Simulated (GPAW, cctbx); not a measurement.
# Reading charge transfer from structure factors

Ni3Sn, Pm-3m (no. 221), a = 3.7359 Å, b = 3.7359 Å, c = 3.7359 Å, α = 90.00°, β = 90.00°, γ = 90.00°.

| atom | mult. | x | y | z |
| --- | --- | --- | --- | --- |
| Sn1 | 1 | 0 | 0 | 0 |
| Ni1 | 3 | 0 | 1/2 | 1/2 |

The structure was built from the Cu3Au structure type, with a starting volume within about 10 % of a database entry's, and then relaxed; it need not be the stable form.

Absolute values of the static structure factors of the conventional cell from DFT (PBE, GPAW) against free spherical atoms, in electrons:

| hkl | d (Å) | free atoms | crystal |
| --- | --- | --- | --- |
| 010 | 3.736 | 19.75 | 19.48 |
| 011 | 2.642 | 18.47 | 18.27 |
| 111 | 2.157 | 101.21 | 101.34 |
| 020 | 1.868 | 95.48 | 95.50 |
| 021 | 1.671 | 16.20 | 16.15 |
| 121 | 1.525 | 15.67 | 15.70 |
| 022 | 1.321 | 79.38 | 79.51 |
| 030 | 1.245 | 14.46 | 14.49 |
| 122 | 1.245 | 14.46 | 14.49 |
| 031 | 1.181 | 14.14 | 14.15 |

**Question.** Which way does charge move, and which reflections show it best?

Project each element's phase sum on the total phase. |F| rises if density moves to atoms that scatter in phase and falls if it moves to atoms that scatter against it; the rule is for low angles, since changes of shape take over beyond. Where all elements are in phase the terms compete, and the compactness of the donor's and the acceptor's density matters too.

| hkl | Sn in phase | Ni in phase | change (e) | (%) |
| --- | --- | --- | --- | --- |
| 010 | +1.0 | -1.0 | -0.26 | -1.3 |
| 011 | +1.0 | -1.0 | -0.20 | -1.1 |
| 111 | +1.0 | +3.0 | +0.13 | +0.1 |
| 020 | +1.0 | +3.0 | +0.01 | 0.0 |
| 021 | +1.0 | -1.0 | -0.05 | -0.3 |
| 121 | +1.0 | -1.0 | +0.03 | +0.2 |
| 022 | +1.0 | +3.0 | +0.13 | +0.2 |
| 030 | +1.0 | -1.0 | +0.04 | +0.3 |

Low-angle reflections that set elements apart and change by more than 0.05 e: 010 and 011. The signs fit a gain of density on Ni and a loss on Sn. The best witness is 010, -1.3 %, where Ni enters with -1.0. The real-space density agrees: Voronoi charges Sn +0.32, Ni -0.11 e. The shortest bond, Sn–Ni, has Δρ = +0.01 e/Å³ at its midpoint.

Run times and hardware (Ni3Sn), on shared hosts:

| program | run | level | atoms | k-mesh | cutoff | hardware | wall time |
| --- | --- | --- | --- | --- | --- | --- | --- |
| GPAW | relaxation | PBE, spin-polarised | 4 | 5×5×5 | 570 eV | 4 MPI ranks of Arm Neoverse N1 | 52 s |
| GPAW | SCF and density | PBE, spin-polarised | 4 | 6×6×6 | 450 eV | 4 MPI ranks of Arm Neoverse N1 | 34 s |
| cctbx | structure factors | – | – | – | – | 1 thread of Arm Neoverse N1 | 0.44 s |

Each time is that of one step. Some steps read the files of earlier runs, which need not all be listed here.
